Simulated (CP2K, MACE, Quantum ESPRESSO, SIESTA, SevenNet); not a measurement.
# Pressure against volume in wurtzite SiC, size series (36 atoms), QE, PBE

The cell holds 36 atoms: 18 Si and 18 C. Its edges and angles: a = 9.228 Å, b = 9.228 Å, c = 5.048 Å, α = 90.0°, β = 90.0°, γ = 120.0°. It derives from SiC (wurtzite), repeated 3×3×1. Wurtzite SiC (a = 3.076 Å, c = 5.048 Å), 3 x 3 x 1 conventional cells; every coordinate displaced by a Gaussian of 0.08 Å. Then the atoms were relaxed with MACE MP-0b3 medium in the fixed cell.

Calculated with Quantum ESPRESSO 7.5: PBE; plane waves, SSSP efficiency, 45/360 Ry; k-points 1×1×2. The unchanged cell has V0 = 10.341 Å³ an atom and P0 = 4.461 GPa. It is scaled evenly, with fractional positions held.

```
volume (Å³/atom)  pressure (GPa)
          9.7205           20.45
          10.031           11.88
          10.651               ?
          10.961          -7.518
```

**Question.** Fit a second-order expansion in ln V to the rows given and interpolate to the withheld row.

**Working.**

To second order in u = ln(V/V0), P = P0 − B u + ½ B B′ u², with B the bulk modulus at V0 and B′ its pressure derivative. So v = (P − P0)/u is a line in u, with intercept −B and slope ½ B B′.

| u | v (GPa) |
| --- | --- |
| -0.0618754 | -258.471 |
| -0.0304592 | -243.582 |
| 0.0582689 | -205.586 |

With n = 3: mean u = -0.0113552, mean v = -235.880, Σ(u − ū)² = 0.0077648, Σ(u − ū)(v − v̄) = 3.3976. Slope b = 3.3976 / 0.0077648 = 437.57; intercept a = v̄ − b ū = -230.91.

So B = 231 GPa and B′ = 2b/B = 3.8. At the withheld volume u = 0.02956, v = a + b u = -218.0 GPa, and P = P0 + u v.

Prediction at 10.651: -1.982 GPa. The run gave -1.962 GPa, so the fit is low by 0.020 GPa (1.0 % of the value).

B′ = 3.8 rests on three points. Among the rows given, the largest miss of the fit is at 9.7205, by 0.030 GPa (0.11 % of the range of the table).

Limits: Static cells at zero temperature, with the cell shape held.

Wall times in the study that this comes from, which may hold more runs than are used here (SiC, 36 atoms), on shared hosts:

| program | run | level | k-mesh | hardware | runs | wall time |
| --- | --- | --- | --- | --- | --- | --- |
| Quantum ESPRESSO's pw.x | SCF | PBE | 1×1×2 | 1 thread of Arm Neoverse V2 | 5 | 1.9 to 2.4 min each |

[Logs are printed without paths, hosts, clocks, repeated set-up lines and the standing remarks that a program may print on its own settings, such as how far it seeks lower states.]

[Hosts, paths, dates, database ids (printed as entryN), source tags and the programs' standing remarks are cut or masked in the printed files.]
